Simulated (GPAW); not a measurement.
# How the smearing moves the magnetism of Cu/1 ML Cr on Cu(001), 2 substrate layers, part 2 of 2

Two starts of Cu/1 ML Cr on Cu(001), 2 substrate layers are run at each rung of the smearing. Which rung is enough?

GPAW 26.7.0; PBE; plane waves with GPAW's PAW setups, scalar-relativistic.

So far, largest spin moment in the augmentation sphere (μB): step 3 (rung 1 (width 0.4 eV), start antiferro q=(1/2,1/2,0) +-) 1.90; step 5 (smearing width 0.2 eV) 2.45.

**7. Rung 3 (width 0.1 eV), start antiferro q=(1/2,1/2,0) +-**

order2.py

```python
import json
import numpy as np
from ase import Atoms
from ase.parallel import paropen, parprint
from gpaw import GPAW

atoms = Atoms(['Cu', 'Cu', 'Cu', 'Cu', 'Cr', 'Cr', 'Cu', 'Cu'],
    cell=[[5.112382, 0.0, 0.0],
         [2.556191, 2.556191, 0.0],
         [0.0, 0.0, 19.427885]],
    scaled_positions=[[0.0, 0.0, 0.360307],
         [0.5, 0.0, 0.360307],
         [0.0, 0.5, 0.453343],
         [0.5, 0.5, 0.453343],
         [0.0, 0.0, 0.546518],
         [0.5, 0.0, 0.546518],
         [0.0, 0.5, 0.639693],
         [0.5, 0.5, 0.639693]],
    pbc=True,
    magmoms=[0.0, 0.0, 0.0, 0.0, 2.5, -2.5, 0.0, 0.0])
atoms.calc = GPAW(mode={'name': 'pw', 'ecut': 550},
    xc='PBE',
    kpts={'size': (5, 10, 1), 'gamma': True},
    occupations={'name': 'fermi-dirac', 'width': 0.1},
    convergence={'density': 1e-05, 'energy': 1e-05},
    maxiter=200,
    symmetry={'tolerance': 1e-4},
    txt='order2.txt')
e = atoms.get_potential_energy(force_consistent=True)
res = {'free_energy': e, 'energy_sigma0': atoms.get_potential_energy(), 'fermi_energy': atoms.calc.get_fermi_level()}
res['moments'] = atoms.get_magnetic_moments().tolist()
res['total'] = atoms.get_magnetic_moment()
parprint('site moments (muB):', np.round(res['moments'], 3))
parprint(f"total moment: {res['total']:.3f} muB")
parprint(f'free energy: {e:.6f} eV')
atoms.calc.write('order2.gpw')
with paropen('results.json', 'w') as f:
    json.dump(res, f)
```

Launch:

```
OMP_NUM_THREADS=1 mpirun -n 4 gpaw python order2.py > order2.log
```

Output:

```text
UserWarning: Initial realspace grid (28,20,108) inconsistent with symmetries.
UserWarning: Initial realspace grid (28,20,108) inconsistent with symmetries.
UserWarning: Initial realspace grid (28,20,108) inconsistent with symmetries.
UserWarning: Initial realspace grid (28,20,108) inconsistent with symmetries.
UserWarning: Using symmetrized grid: (28,28,108).

UserWarning: Using symmetrized grid: (28,28,108).

[...]
|         34 |        -0.627 |     1.000 |        -0.627 |     1.000 |
[...]
|         44 |         3.602 |     0.000 |         3.602 |     0.000 |
|         45 |         3.602 |     0.000 |         3.602 |     0.000 |
|         46 |         3.859 |     0.000 |         3.859 |     0.000 |
|        ... |               |           |               |           |
|         50 |         6.019 |     0.000 |         6.019 |     0.000 |

No gap
No difference between direct/indirect transitions

[key lines of the parts left out:]
Free energy:     -37.588651
Converged in 26 steps
dipole moment: (-69.365894, -23.501422, 0.044288)  # |e|*Ang
Fermi level: 0.777
```

Run time: 2 min. Hardware: 4 MPI ranks of Intel Xeon 6975P-C (Granite Rapids), shared host; peak memory 1.9 GiB.

This step gave:

| Property | Result |
| --- | --- |
| magnetization | 0 μB |
| final state | antiferromagnetic |
| largest moment | 2.534 μB |

This start lies -297.0 meV a seeded atom from the first, a change of -60.4 meV since rung 2; its largest moment is 2.53 μB.

**8. Rung 4 (width 0.05 eV), start ferro +**

order1.py

```python
import json
import numpy as np
from ase import Atoms
from ase.parallel import paropen, parprint
from gpaw import GPAW

atoms = Atoms(['Cu', 'Cu', 'Cr', 'Cu'],
    cell=[[2.556191, 0.0, 0.0],
         [0.0, 2.556191, 0.0],
         [0.0, 0.0, 19.427885]],
    scaled_positions=[[0.0, 0.0, 0.360307],
         [0.5, 0.5, 0.453343],
         [0.0, 0.0, 0.546518],
         [0.5, 0.5, 0.639693]],
    pbc=True,
    magmoms=[0.0, 0.0, 2.5, 0.0])
atoms.calc = GPAW(mode={'name': 'pw', 'ecut': 550},
    xc='PBE',
    kpts={'size': (10, 10, 1), 'gamma': True},
    occupations={'name': 'fermi-dirac', 'width': 0.05},
    convergence={'density': 1e-05, 'energy': 1e-05},
    maxiter=200,
    symmetry={'tolerance': 1e-4},
    txt='order1.txt')
e = atoms.get_potential_energy(force_consistent=True)
res = {'free_energy': e, 'energy_sigma0': atoms.get_potential_energy(), 'fermi_energy': atoms.calc.get_fermi_level()}
res['moments'] = atoms.get_magnetic_moments().tolist()
res['total'] = atoms.get_magnetic_moment()
parprint('site moments (muB):', np.round(res['moments'], 3))
parprint(f"total moment: {res['total']:.3f} muB")
parprint(f'free energy: {e:.6f} eV')
atoms.calc.write('order1.gpw')
with paropen('results.json', 'w') as f:
    json.dump(res, f)
```

Launch:

```
OMP_NUM_THREADS=1 mpirun -n 4 gpaw python order1.py > order1.log
```

Output:

```text
site moments (muB): [ 0.  0. -0.  0.]
total moment: 0.000 muB
free energy: -18.463875 eV

--- order1.txt ---
Input parameters:
  mode=PW(ecut=550),
  convergence={'density': 1e-05, 'energy': 1e-05},
  kpts=MonkhorstPack(size=(10, 10, 1), gamma=True),
  maxiter=200,
  occupations=Occupations(name='fermi-dirac', width=0.05),
  symmetry=Symmetry(tolerance=0.0001),
  xc=XC(name='PBE')

Diagonalizing LCAO Hamiltonian
[...]
|         14 |        -1.196 |     1.000 |        -1.196 |     1.000 |
|         15 |        -1.133 |     1.000 |        -1.133 |     1.000 |
[...]
|         25 |         4.765 |     0.000 |         4.765 |     0.000 |
|         26 |         5.077 |     0.000 |         5.077 |     0.000 |
|         27 |         6.559 |     0.000 |         6.559 |     0.000 |
|         28 |         7.874 |     0.000 |         7.874 |     0.000 |

No gap
No difference between direct/indirect transitions

[key lines of the parts left out:]
Free energy:     -18.463875
Converged in 33 steps
dipole moment: (-11.809055, -11.809055, 0.007364)  # |e|*Ang
Fermi level: 0.637
```

Elapsed: 33 s, on 4 MPI ranks; peak memory 0.93 GiB.

Numbers from this step:

```yaml
final_state: non-magnetic
```

After 33 cycles the seed has died away: no moment is left.

**9. Rung 4 (width 0.05 eV), start antiferro q=(1/2,1/2,0) +-**

order2.py is the script of step 7 with these lines changed:

```diff
@@ -23,3 +23,3 @@
     kpts={'size': (5, 10, 1), 'gamma': True},
-    occupations={'name': 'fermi-dirac', 'width': 0.1},
+    occupations={'name': 'fermi-dirac', 'width': 0.05},
     convergence={'density': 1e-05, 'energy': 1e-05},
```

Launch:

```
OMP_NUM_THREADS=1 mpirun -n 4 gpaw python order2.py > order2.log
```

Output:

```text
UserWarning: Initial realspace grid (28,20,108) inconsistent with symmetries.
UserWarning: Initial realspace grid (28,20,108) inconsistent with symmetries.
UserWarning: Initial realspace grid (28,20,108) inconsistent with symmetries.
UserWarning: Initial realspace grid (28,20,108) inconsistent with symmetries.
UserWarning: Using symmetrized grid: (28,28,108).

UserWarning: Using symmetrized grid: (28,28,108).

[...]
|         34 |        -0.621 |     1.000 |        -0.621 |     1.000 |
[...]
|         44 |         3.611 |     0.000 |         3.611 |     0.000 |
|         45 |         3.611 |     0.000 |         3.611 |     0.000 |
|         46 |         3.866 |     0.000 |         3.866 |     0.000 |
|        ... |               |           |               |           |
|         50 |         6.028 |     0.000 |         6.028 |     0.000 |

No gap
No difference between direct/indirect transitions

[key lines of the parts left out:]
Free energy:     -37.541852
Converged in 27 steps
dipole moment: (-69.363582, -23.500435, 0.054451)  # |e|*Ang
Fermi level: 0.834
```

Run time: 2.1 min. Hardware: 4 MPI ranks; peak memory 1.9 GiB.

Read from the output:

```
magnetization  : 0 μB
final state    : antiferromagnetic
largest moment : 2.556 μB
```

This start lies -307.1 meV a seeded atom from the first, a change of -10.0 meV since rung 3; its largest moment is 2.56 μB.

**10. Rung 5 (width 0.02 eV), start ferro +**

order1.py is the script of step 8 with these lines changed:

```diff
@@ -19,3 +19,3 @@
     kpts={'size': (10, 10, 1), 'gamma': True},
-    occupations={'name': 'fermi-dirac', 'width': 0.05},
+    occupations={'name': 'fermi-dirac', 'width': 0.02},
     convergence={'density': 1e-05, 'energy': 1e-05},
```

Launch:

```
OMP_NUM_THREADS=1 mpirun -n 4 gpaw python order1.py > order1.log
```

Output:

```text
site moments (muB): [-0.  0. -0.  0.]
total moment: -0.000 muB
free energy: -18.455568 eV

--- order1.txt ---
Input parameters:
  mode=PW(ecut=550),
  convergence={'density': 1e-05, 'energy': 1e-05},
  kpts=MonkhorstPack(size=(10, 10, 1), gamma=True),
  maxiter=200,
  occupations=Occupations(name='fermi-dirac', width=0.02),
  symmetry=Symmetry(tolerance=0.0001),
  xc=XC(name='PBE')

Diagonalizing LCAO Hamiltonian
[...]
|         14 |        -1.196 |     1.000 |        -1.196 |     1.000 |
|         15 |        -1.130 |     1.000 |        -1.130 |     1.000 |
[...]
|         25 |         4.764 |     0.000 |         4.764 |     0.000 |
|         26 |         5.077 |     0.000 |         5.077 |     0.000 |
|         27 |         6.558 |     0.000 |         6.558 |     0.000 |
|         28 |         7.874 |     0.000 |         7.874 |     0.000 |

No gap
No difference between direct/indirect transitions

[key lines of the parts left out:]
Free energy:     -18.455568
Converged in 58 steps
dipole moment: (-11.808211, -11.808211, 0.007054)  # |e|*Ang
Fermi level: 0.603
```

It took 55 s on 4 MPI ranks; peak memory 0.94 GiB.

This step gave:

| Property | Result |
| --- | --- |
| final state | non-magnetic |

After 58 cycles the seed has died away: no moment is left.

**11. Rung 5 (width 0.02 eV), start antiferro q=(1/2,1/2,0) +-**

order2.py is the script of step 9 with these lines changed:

```diff
@@ -23,3 +23,3 @@
     kpts={'size': (5, 10, 1), 'gamma': True},
-    occupations={'name': 'fermi-dirac', 'width': 0.05},
+    occupations={'name': 'fermi-dirac', 'width': 0.02},
     convergence={'density': 1e-05, 'energy': 1e-05},
```

Launch:

```
OMP_NUM_THREADS=1 mpirun -n 4 gpaw python order2.py > order2.log
```

Output:

```text
UserWarning: Initial realspace grid (28,20,108) inconsistent with symmetries.
UserWarning: Initial realspace grid (28,20,108) inconsistent with symmetries.
UserWarning: Initial realspace grid (28,20,108) inconsistent with symmetries.
UserWarning: Initial realspace grid (28,20,108) inconsistent with symmetries.
UserWarning: Using symmetrized grid: (28,28,108).

UserWarning: Using symmetrized grid: (28,28,108).

[...]
|         34 |        -0.618 |     1.000 |        -0.618 |     1.000 |
[...]
|         44 |         3.613 |     0.000 |         3.613 |     0.000 |
|         45 |         3.613 |     0.000 |         3.613 |     0.000 |
|         46 |         3.872 |     0.000 |         3.872 |     0.000 |
|        ... |               |           |               |           |
|         50 |         6.030 |     0.000 |         6.030 |     0.000 |

No gap
No difference between direct/indirect transitions

[key lines of the parts left out:]
Free energy:     -37.525810
Converged in 30 steps
dipole moment: (-69.361268, -23.499713, 0.062500)  # |e|*Ang
Fermi level: 0.852
```

Run time: 2.3 min. Hardware: 4 MPI ranks; peak memory 1.9 GiB.

Read from the output:

```
magnetization  : 0 μB
final state    : antiferromagnetic
largest moment : 2.570 μB
```

This start lies -307.3 meV a seeded atom from the first, a change of -0.3 meV since rung 4; its largest moment is 2.57 μB.

**12. Side by side**

Ladder, by row:

```csv
rung,smearing (eV),state from the first start,state from the second start,second less first (meV a seeded atom),"moment, first (μB)","moment, second (μB)",CPU time (s)
1,0.4,non-magnetic,antiferromagnetic,-63.54,5.13e-5,1.899,692.2
2,0.2,non-magnetic,antiferromagnetic,-236.6,0,2.449,625.9
3,0.1,non-magnetic,antiferromagnetic,-297,0,2.534,614.2
4,0.05,non-magnetic,antiferromagnetic,-307.1,0,2.556,632.6
5,0.02,non-magnetic,antiferromagnetic,-307.3,5.76e-5,2.57,762.5
```

**13. Results**

```
range of the moment in the table, second start           : 1.90 to 2.57 μB
range of CPU time                                        : 10 min to 13 min
range of the energy difference                           : -307 to -63.5 meV a seeded atom
first rung from which all stay within 15 meV of the last : 3
```

In words: From rung 3 on the result stays within 10 meV of the last rung, inside the margin of 15 meV set for it, at 81 % of the last rung's cost. The second start ends lower on every rung of the table; whether functional and cell give the true order is another question. The mesh stays the same, and a narrow smearing needs a finer one, so the last rung is no sure reference.

[Logs and program files are shortened in this print: banners, set-up blocks, solver, clock and traceback lines can be left out without a mark of their own.]

[Logs are printed without paths, hosts, clocks, repeated set-up lines and the standing remarks that a program may print on its own settings, such as how far it seeks lower states.]

[Hosts, paths, dates, database ids (printed as entryN), source tags and the programs' standing remarks are cut or masked in the printed files.]

[Where a cell is said to come from a database of computed structures, the database is the Materials Project.]
